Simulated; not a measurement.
## The 1T-HfS2 bilayer (AA) under a gate

Aim: charge, voltage and capacitance of the 1T-HfS2 bilayer (AA) in a field-effect set-up.

Calculated with an electronic-structure code; plane-wave DFT, PBE-D3(BJ), built-in PAW (set soft_1); PAW set soft_1, in the first sound run; inputs show where later runs differ.

Most raw output is cut from this account.

**1. The starting structure**

The cell holds 6 atoms: 4 S and 2 Hf. Its edges and angles: a = 3.640 Å, b = 3.640 Å, c = 49.824 Å, α = 90.0°, β = 90.0°, γ = 120.0°. Regions: layer 1: 1T-HfS2, 3 atoms (2 S and 1 Hf); layer 2: 1T-HfS2, 3 atoms (2 S and 1 Hf). Vacuum lies along c.

**2. Relaxation**

The starting cell is a guess, so the in-plane lattice and the atoms are relaxed first, with the slab cut off from its images along the normal.

The input, input.yaml:

```yaml
crystal:
  lattice:
    - [3.64, 0.0, 0.0]
    - [-1.82, 3.1523324698, 0.0]
    - [0.0, 0.0, 49.824318383]
  atoms:
    - { symbol: S, position: [0.6666666667, 0.3333333333, 0.4054245127] }
    - { symbol: Hf, position: [0.0, 0.0, 0.437659366] }
    - { symbol: S, position: [0.3333333333, 0.6666666667, 0.4698942194] }
    - { symbol: S, position: [0.6666666667, 0.3333333333, 0.5301057806] }
    - { symbol: Hf, position: [0.0, 0.0, 0.562340634] }
    - { symbol: S, position: [0.3333333333, 0.6666666667, 0.5945754873] }
  periodic: [true, true, false]
kpoints:
  mp_grid: { grid: [12, 12, 1] }
hamiltonian:
  xc: pbe
  dispersion: d3bj
  pseudopotentials: { kind: paw, paw: { folder: soft_1 } }
scf:
  occupations: { method: fermi_dirac, width: 0.05 }
  convergence: { dr2_threshold: 1.0e-09 }
relax:
  f_tol: 0.004
  max_steps: 90
  cell: {}
output:
  write_potential: true
  write_density: true
  volumetric_format: npy
```

Command:

```sh
$ dft run input.yaml --threads 4 --pin off --max-ram 16384MiB --backend cpu --events-out ev --progress --plain --runs-dir out
```

Run time: 76 s. Hardware: 4 threads of Arm Neoverse V1, shared host; peak memory 1.2 GiB; 4.9 min of CPU time.

Step by step:

| step | energy less that of the first step (eV) | largest force component (eV/Å) | volume (Å³) |
| --- | --- | --- | --- |
| 1 | 0.0000 | 1.7515 | 571.71 |
| 2 | -0.5306 | 0.5727 | 564.61 |
| 3 | -0.6011 | 0.0597 | 564.59 |
| 4 | -0.5938 | 0.0983 | 562.53 |
| 5 | -0.6050 | 0.0140 | 563.06 |
| 6 | -0.6053 | 0.0014 | 562.88 |
| 7* | -0.6049 | 0.0014 | 562.88 |

Relaxation steps marked * repeat the geometry before them on a plane-wave basis chosen anew for their cell, so energy and pressure can jump there. Relaxation step 4 was tried and not accepted.

The run keeps the 12 symmetry operations that it works with, so distortions that break them were not tested.

```
cell as run  before  after  change
      a (Å)   3.640  3.612  -0.8 %
      b (Å)   3.640  3.612  -0.8 %
```

The atoms that moved most (Å, along periodic axes as changes of fractional coordinates times the final cell, across vacuum about the mean position):

```
atom     dx     dy      dz  length
  S6  0.000  0.000  -0.357   0.357
  S1  0.000  0.000   0.357   0.357
 Hf2  0.000  0.000   0.209   0.209
 Hf5  0.000  0.000  -0.209   0.209
  S4  0.000  0.000  -0.058   0.058
  S3  0.000  0.000   0.058   0.058
```

Final coordinates:

```xyz
6
Lattice="3.6118 0.0000 0.0000 -1.8059 3.1279 0.0000 0.0000 0.0000 49.8243" Properties=species:S:1:pos:R:3
S     1.8059    1.0426   20.5573
Hf    0.0000    0.0000   22.0154
S     0.0000    2.0853   23.4704
S     1.8059    1.0426   26.3539
Hf    0.0000    0.0000   27.8089
S     0.0000    2.0853   29.2670
```

The lattice constant a goes from 3.640 to 3.612 Å.

**3. Gated layer, added electrons 0**

The slab is cut off from its images along the normal. A charged sheet stands for each gate, the layer takes the opposite charge, and a barrier ahead of the sheet keeps electrons from leaking to it. The uncharged case sets the zero; a dense mesh is needed because few carriers fill a small part of the zone.

The cell differs from the one that the last finished run ended in (c 49.824 → 48.110 Å).

The input, input.yaml:

```yaml
crystal:
  lattice:
    - [3.6117701412, 0.0, 0.0]
    - [-1.8058850706, 3.1278846949, 0.0]
    - [0.0, 0.0, 48.1097668274]
  atoms:
    - { symbol: S, position: [0.6666666667, 0.3333333333, 0.4094802636] }
    - { symbol: Hf, position: [0.0, 0.0, 0.4397887206] }
    - { symbol: S, position: [0.3333333333, 0.6666666667, 0.4700329164] }
    - { symbol: S, position: [0.6666666667, 0.3333333333, 0.5299670836] }
    - { symbol: Hf, position: [0.0, 0.0, 0.5602112794] }
    - { symbol: S, position: [0.3333333333, 0.6666666667, 0.5905197364] }
  periodic: [true, true, false]
  symmetry: { detect: true }
kpoints:
  mp_grid: { grid: [48, 48, 1] }
  band_path:
    path: [[0, 0, 0], [0.5, 0, 0], [0.33333333, 0.33333333, 0], [0, 0, 0]]
    npoints: 16
hamiltonian:
  xc: pbe
  dispersion: d3bj
  pseudopotentials: { kind: paw, paw: { folder: soft_1 } }
scf:
  occupations: { method: fermi_dirac, width: 0.02585 }
  convergence: { dr2_threshold: 1.0e-10 }
output:
  forces: true
  eigenvalues: true
  dos: { projected: true, e_range: [-3, 3], de: 0.01 }
  write_potential: true
  write_density: true
  volumetric_format: npy
  elf: true
external_charges:
  - { charge: 0, barrier: 10, axis: 3, height: 31.91, sigma: 0.25 }
```

Wall time 5.2 min (4 threads); peak memory 3.4 GiB.

Numbers from this step:

```yaml
gap_on_the_k_mesh: 1.126 eV
gap_along_the_path: 1.126 eV
smallest_direct_gap_along_the_path: 2.008 eV
gap_the_smaller_of_path_and_mesh: 1.126 eV
potential_beyond_the_upper_barrier_and_gate_less_the_barrier_from_the_fermi_level: 5.751 eV
```

Running mean over a fixed 2.5 Å (it still follows the layers) of the planar mean; beyond a gate it holds the 10 eV model barrier. The electron's electrostatic potential energy less the Fermi level by z:

| z (Å) | electron's electrostatic potential energy less the Fermi level (eV) |
| --- | --- |
| 4 | 5.77 |
| 5 | 5.77 |
| 6 | 5.77 |
| 7 | 5.77 |
| 8 | 5.77 |
| 9 | 5.77 |
| 10 | 5.77 |
| 11 | 5.77 |
| 12 | 5.77 |
| 13 | 5.77 |
| 14 | 5.77 |
| 15 | 5.77 |
| 16 | 5.76 |
| 17 | 5.71 |
| 18 | 4.52 |
| 19 | -0.0357 |
| 20 | -5.31 |
| 21 | -7.62 |
| 22 | -6.76 |
| 23 | -1.73 |
| 24 | 1.21 |
| 25 | -1.22 |
| 26 | -6.34 |
| 27 | -7.65 |
| 28 | -5.85 |
| 29 | -0.568 |
| 30 | 4.13 |
| 31 | 7.11 |
| 32 | 11.1 |
| 33 | 14.9 |
| 34 | 15.8 |
| 35 | 15.8 |
| 36 | 15.8 |
| 37 | 15.8 |
| 38 | 15.8 |
| 39 | 15.8 |
| 40 | 15.8 |
| 41 | 15.8 |
| 42 | 15.8 |
| 43 | 15.8 |
| 44 | 15.8 |

The density of states has structure finer than the step of the table below, so its rows give means over 0.2 eV, whole bins alone (the curve runs from -3 to 2.56 eV). Peaks (eV: height): -2.97: 20.9, -2.94: 21.1, -2.70: 14.5, -2.47: 7.27, -2.10: 7.97, -1.59: 8.98, -1.26: 6.96.

Table of density of states by energy, zero at the Fermi level of the run, which the smearing sets inside the gap; means over each step:

```csv
energy (eV),density of states (states/eV a cell)
-2.8,9.48
-2.6,5.65
-2.4,4.03
-2.2,4.59
-2.0,5.43
-1.8,6.09
-1.6,6.55
-1.4,4.43
-1.2,3.69
-1.0,2.07
-0.8,2.37
-0.6,0.351
-0.4,0
-0.2,0
0.0,0
0.2,0
0.4,0
0.6,0.813
0.8,2.16
1.0,2.36
1.2,2.65
1.4,3.43
1.6,4.38
1.8,3.26
2.0,2.94
2.2,2.82
2.4,2.64
```

Projected DOS per atom over height of the atomic layer and energy from the Fermi level. Layers: S Hf S S Hf S from below.

Ten even steps from '_' (0.00 states/eV) to '@' (1.96 states/eV), each cell a mean:
```
__==____==__
__++____++__
__++____++__
__##____##__
__##____##__
__==____==__
__==____==__
__::____::__
____________
____________
____________
____________
____________
--__::::__--
::__::::__::
++__++++__++
##..####..##
**..****..**
**..++++..**
--..====..--
##--****--##
@@##@@@@##@@
```
Columns: height of the atomic layer (Å) from 19.7 to 28.4 (not evenly spaced); rows upwards: energy from the Fermi level (eV) from -2.98 to 2.57.

The electronic bands at the labelled points (eV, zero at the Fermi level of the run, which the smearing sets inside the gap):

```
  point  band 35  band 36  band 37  band 38  band 39  band 40  band 41  band 42
      Γ    -0.63    -0.63    -0.55    -0.55     1.47     1.47     1.50     1.50
halfway    -1.55    -1.43    -1.33    -0.97     1.03     1.07     2.75     2.79
      M    -2.19    -1.72    -1.61    -1.56     0.58     0.65     3.60     3.61
halfway    -2.65    -2.41    -2.10    -1.83     1.41     1.56     3.34     3.36
      K    -2.58    -2.39    -2.39    -2.26     2.20     2.31     2.92     2.92
halfway    -2.19    -2.16    -1.27    -1.13     1.74     1.85     1.99     2.17
      Γ    -0.63    -0.63    -0.55    -0.55     1.47     1.47     1.50     1.50
```

Electrostatic potential energy in the ca plane at fractional y = 0.000, with atoms of Hf within 0.2 Å of it. With pseudopotentials it is smooth inside the atoms' cores, unlike the true potential.

Values in eV, 5 rows by 16 columns, each cell a mean:
```
  0   0   0   0   0   0  -1  -8 -33 -29  -5  -1  -1 -12 -35 -24
  0   0   0   0   0   0  -1  -5 -12 -11  -5  -1  -2  -6 -14  -9
  0   0   0   0   0   0  -2  -7  -5  -6  -6  -2  -3  -7  -5  -6
  0   0   0   0   0   0  -1  -5 -18 -15  -4  -1  -2  -7 -21 -12
  0   0   0   0   0   0  -1  -9 -34 -31  -5  -1  -1 -14 -34 -27
```
Columns run along c (16.0 Å, from fractional 0.26 to 0.59 of the cell; values clipped at the 3rd and 97th percentile), rows up along a (3.6 Å). Atoms in or near the plane, at fractional coordinates: Hf at (0.44, 0.00), Hf at (0.56, 0.00).

ELF in the ca plane at fractional y = 0.000, with atoms of Hf within 0.2 Å of it. It is the smooth field of the valence electrons, not physical close to the nuclei.

Ten even steps from '0' (0.00) to '9' (0.85), each cell a mean:
```
00000000000000000001016999610000000101699961
00000000000000000123323676323310002332367632
00000000000000001367763111367741015776211136
00000000000000013689986313689862027898631368
00000000000000014689987424789972037998732478
00000000000000013578884212588862026887421258
00000000000000001245642343246531013553234324
00000000000000000012115898411110001211589841
00000000000000000000017999710000000001799961
```
Columns run along c (16.0 Å, from fractional 0.26 to 0.59 of the cell), rows up along a (3.6 Å). Atoms in or near the plane, at fractional coordinates: Hf at (0.44, 0.00), Hf at (0.56, 0.00).

Valence density in the ca plane at fractional y = 0.000, with atoms of Hf within 0.2 Å of it. It is the smooth field of the valence electrons, not physical close to the nuclei.

Values in e/Å³, 5 rows by 16 columns, each cell a mean:
```
 0  0  0  0  0  0  0  0 10  5  0  0  0  0 13  2
 0  0  0  0  0  0  0  0  0  0  0  0  0  0  0  0
 0  0  0  0  0  0  0  0  0  0  0  0  0  0  0  0
 0  0  0  0  0  0  0  0  1  1  0  0  0  0  1  0
 0  0  0  0  0  0  0  0 16  9  0  0  0  0 21  4
```
Columns run along c (16.0 Å, from fractional 0.26 to 0.59 of the cell), rows up along a (3.6 Å). Atoms in or near the plane, at fractional coordinates: Hf at (0.44, 0.00), Hf at (0.56, 0.00).

The gap, the smaller of path and mesh, is 1.126 eV.

**4. Gated layer, added electrons 1×10¹³ per cm²**

input.yaml, as its differences from that of step 3:

```diff
@@ -14,2 +14,3 @@
   symmetry: { detect: true }
+total_charge: -0.011297
 kpoints:
@@ -29,3 +30,2 @@
   eigenvalues: true
-  dos: { projected: true, e_range: [-3, 3], de: 0.01 }
   write_potential: true
@@ -33,4 +33,4 @@
   volumetric_format: npy
-  elf: true
 external_charges:
   - { charge: 0, barrier: 10, axis: 3, height: 31.91, sigma: 0.25 }
+  - { charge: 0.011297, axis: 3, height: 33.41, sigma: 0.5 }
```

It took 5.3 min on 4 threads; peak memory 3.3 GiB; 21 min of CPU time.

Numbers from this step:

```
energy at zero smearing                                                             : -35063.7734 eV
potential beyond the upper barrier and gate, less the barrier, from the Fermi level : 4.436 eV
```

Electronic bands along the path, in eV, zero at the Fermi level:

| point | band 35 | band 36 | band 37 | band 38 | band 39 | band 40 | band 41 | band 42 |
| --- | --- | --- | --- | --- | --- | --- | --- | --- |
| Γ | -1.19 | -1.19 | -1.09 | -1.09 | 0.90 | 0.90 | 0.96 | 0.96 |
| halfway | -2.11 | -1.98 | -1.89 | -1.53 | 0.47 | 0.53 | 2.19 | 2.25 |
| M | -2.75 | -2.28 | -2.17 | -2.11 | 0.02 | 0.11 | 3.03 | 3.08 |
| halfway | -3.21 | -2.96 | -2.66 | -2.39 | 0.85 | 1.01 | 2.77 | 2.82 |
| K | -3.14 | -2.95 | -2.94 | -2.81 | 1.64 | 1.76 | 2.36 | 2.37 |
| halfway | -2.76 | -2.70 | -1.83 | -1.69 | 1.18 | 1.30 | 1.44 | 1.62 |
| Γ | -1.19 | -1.19 | -1.09 | -1.09 | 0.90 | 0.90 | 0.96 | 0.96 |

Against the uncharged case this takes +1.31 V.

**5. Gated layer, added electrons 3×10¹³ per cm²**

input.yaml, as its differences from that of step 4:

```diff
@@ -14,3 +14,3 @@
   symmetry: { detect: true }
-total_charge: -0.011297
+total_charge: -0.033892
 kpoints:
@@ -35,2 +35,2 @@
   - { charge: 0, barrier: 10, axis: 3, height: 31.91, sigma: 0.25 }
-  - { charge: 0.011297, axis: 3, height: 33.41, sigma: 0.5 }
+  - { charge: 0.033892, axis: 3, height: 33.41, sigma: 0.5 }
```

Run time: 4.7 min. Hardware: 4 threads; peak memory 3.3 GiB.

Against the uncharged case this takes +2.83 V.

**6. Gated layer, added electrons 6×10¹³ per cm²**

input.yaml, as its differences from that of step 5:

```diff
@@ -14,3 +14,3 @@
   symmetry: { detect: true }
-total_charge: -0.033892
+total_charge: -0.067783
 kpoints:
@@ -35,2 +35,2 @@
   - { charge: 0, barrier: 10, axis: 3, height: 31.91, sigma: 0.25 }
-  - { charge: 0.033892, axis: 3, height: 33.41, sigma: 0.5 }
+  - { charge: 0.067783, axis: 3, height: 33.41, sigma: 0.5 }
```

The job ended after 4.8 min (4 threads; peak memory 3.3 GiB; 19 min of CPU time).

Against the uncharged case this takes +5.04 V.

**7. Gated layer, added electrons 10×10¹³ per cm²**

input.yaml, as its differences from that of step 6:

```diff
@@ -14,3 +14,3 @@
   symmetry: { detect: true }
-total_charge: -0.067783
+total_charge: -0.112972
 kpoints:
@@ -35,2 +35,2 @@
   - { charge: 0, barrier: 10, axis: 3, height: 31.91, sigma: 0.25 }
-  - { charge: 0.067783, axis: 3, height: 33.41, sigma: 0.5 }
+  - { charge: 0.112972, axis: 3, height: 33.41, sigma: 0.5 }
```

Elapsed: 4.9 min, on 4 threads; peak memory 3.3 GiB; 20 min of CPU time.

Against the uncharged case this takes +7.92 V.

**8. Gated layer, added electrons -1×10¹³ per cm²**

input.yaml, as its differences from that of step 7:

```diff
@@ -14,3 +14,3 @@
   symmetry: { detect: true }
-total_charge: -0.112972
+total_charge: 0.011297
 kpoints:
@@ -35,2 +35,2 @@
   - { charge: 0, barrier: 10, axis: 3, height: 31.91, sigma: 0.25 }
-  - { charge: 0.112972, axis: 3, height: 33.41, sigma: 0.5 }
+  - { charge: -0.011297, axis: 3, height: 33.41, sigma: 0.5 }
```

The job ended after 5 min (4 threads; peak memory 3.4 GiB).

Against the uncharged case this takes -1.33 V.

**9. Gated layer, added electrons -3×10¹³ per cm²**

input.yaml, as its differences from that of step 8:

```diff
@@ -14,3 +14,3 @@
   symmetry: { detect: true }
-total_charge: 0.011297
+total_charge: 0.033892
 kpoints:
@@ -35,2 +35,2 @@
   - { charge: 0, barrier: 10, axis: 3, height: 31.91, sigma: 0.25 }
-  - { charge: -0.011297, axis: 3, height: 33.41, sigma: 0.5 }
+  - { charge: -0.033892, axis: 3, height: 33.41, sigma: 0.5 }
```

It took 4.9 min on 4 threads; peak memory 3.4 GiB; 19 min of CPU time.

Against the uncharged case this takes -2.91 V.

**10. Gated layer, added electrons -6×10¹³ per cm²**

input.yaml, as its differences from that of step 9:

```diff
@@ -14,3 +14,3 @@
   symmetry: { detect: true }
-total_charge: 0.033892
+total_charge: 0.067783
 kpoints:
@@ -30,2 +30,3 @@
   eigenvalues: true
+  dos: { projected: true, e_range: [-3, 3], de: 0.01 }
   write_potential: true
@@ -33,4 +34,5 @@
   volumetric_format: npy
+  elf: true
 external_charges:
   - { charge: 0, barrier: 10, axis: 3, height: 31.91, sigma: 0.25 }
-  - { charge: -0.033892, axis: 3, height: 33.41, sigma: 0.5 }
+  - { charge: -0.067783, axis: 3, height: 33.41, sigma: 0.5 }
```

Elapsed: 5.1 min, on 4 threads; peak memory 3.4 GiB.

The density of states has structure finer than the step of the table below, so its rows give means over 0.1 eV, whole bins alone (the curve runs from -3 to 1.99 eV). Peaks (eV: height): -2.46: 14.7, -2.41: 15.4, -2.23: 25.5, -2.05: 11.9, -1.95: 9.28, -1.48: 8.49, -0.91: 9.12.

Table of density of states by energy, zero at the Fermi level; means over each step:

energy (eV), density of states (states/eV a cell) and a bar:
```
     -2.9        3.8 #########
     -2.8        3.3 ########
     -2.7        4.8 ############
     -2.6        5.1 ############
     -2.5        7.9 ###################
     -2.4       12.4 ##############################
     -2.3        9.2 ######################
     -2.2       10.9 ##########################
     -2.1        9.5 #######################
     -2.0        7.8 ###################
     -1.9        5.8 ##############
     -1.8        4.3 ##########
     -1.7        4.1 ##########
     -1.6        3.3 ########
     -1.5        5.5 #############
     -1.4        6.0 ##############
     -1.3        5.0 ############
     -1.2        5.5 #############
     -1.1        6.2 ###############
     -1.0        5.8 ##############
     -0.9        7.5 ##################
     -0.8        4.4 ###########
     -0.7        4.8 ############
     -0.6        5.5 #############
     -0.5        2.4 ######
     -0.4        2.0 #####
     -0.3        2.0 #####
     -0.2        2.2 #####
     -0.1        3.8 #########
      0.0        0.4 #
      0.1        0.3 #
      0.2        0.0 
      0.3        0.0 
      0.4        0.0 
      0.5        0.0 
      0.6        0.0 
      0.7        0.0 
      0.8        0.0 
      0.9        0.0 
      1.0        0.0 
      1.1        0.0 
      1.2        0.5 #
      1.3        1.1 ###
      1.4        1.6 ####
      1.5        2.2 #####
      1.6        2.3 ######
      1.7        2.4 ######
      1.8        2.5 ######
      1.9        2.7 #######
```

Against the uncharged case this takes -5.23 V.

**11. Gated layer, added electrons -10×10¹³ per cm²**

input.yaml, as its differences from that of step 10:

```diff
@@ -14,3 +14,3 @@
   symmetry: { detect: true }
-total_charge: 0.067783
+total_charge: 0.112972
 kpoints:
@@ -37,2 +37,2 @@
   - { charge: 0, barrier: 10, axis: 3, height: 31.91, sigma: 0.25 }
-  - { charge: -0.067783, axis: 3, height: 33.41, sigma: 0.5 }
+  - { charge: -0.112972, axis: 3, height: 33.41, sigma: 0.5 }
```

It took 5.5 min on 4 threads; peak memory 3.4 GiB.

Against the uncharged case this takes -8.29 V.

**12. The series together**

This step: plane-wave DFT, PBE-D3(BJ), built-in PAW (set soft_1); charging by gates; PAW set soft_1.

The potential behind each gate is read from every run and counted from the uncharged case.

Voltage on the gate against the layer's Fermi level, from the uncharged case. Gate voltage against added electrons:

| added electrons (10¹³ per cm²) | gate voltage (V) |
| --- | --- |
| -10.00 | -8.29 |
| -6.00 | -5.23 |
| -3.00 | -2.91 |
| -1.00 | -1.33 |
| 0.00 | 0 |
| 1.00 | 1.31 |
| 3.00 | 2.83 |
| 6.00 | 5.04 |
| 10.00 | 7.92 |

Charge step over voltage step between neighbouring densities. Table of total capacitance by added electrons:

| added electrons (10¹³ per cm²) | total capacitance (µF/cm²) |
| --- | --- |
| -8.00 | 2.09 |
| -4.50 | 2.07 |
| -2.00 | 2.04 |
| -0.50 | 1.20 |
| 0.50 | 1.22 |
| 2.00 | 2.12 |
| 4.50 | 2.17 |
| 8.00 | 2.22 |

[end of part 1 of 2]

[Logs are printed without paths, hosts, clocks, repeated set-up lines and the standing remarks that a program may print on its own settings, such as how far it seeks lower states.]

[Hosts, paths, dates, database ids (printed as entryN), source tags and the programs' standing remarks are cut or masked in the printed files.]

[Maps of the electrostatic potential energy from the program leave out the sawtooth potential of an applied field or a dipole correction, so their vacuum need not be flat; planar profiles and work functions include it.]

[The density of states shown here was stored with 400 of the rows of the run's finer table, so its peaks can read low, often by over a quarter, or be missed, and its means over a window can be off by a tenth or more.]
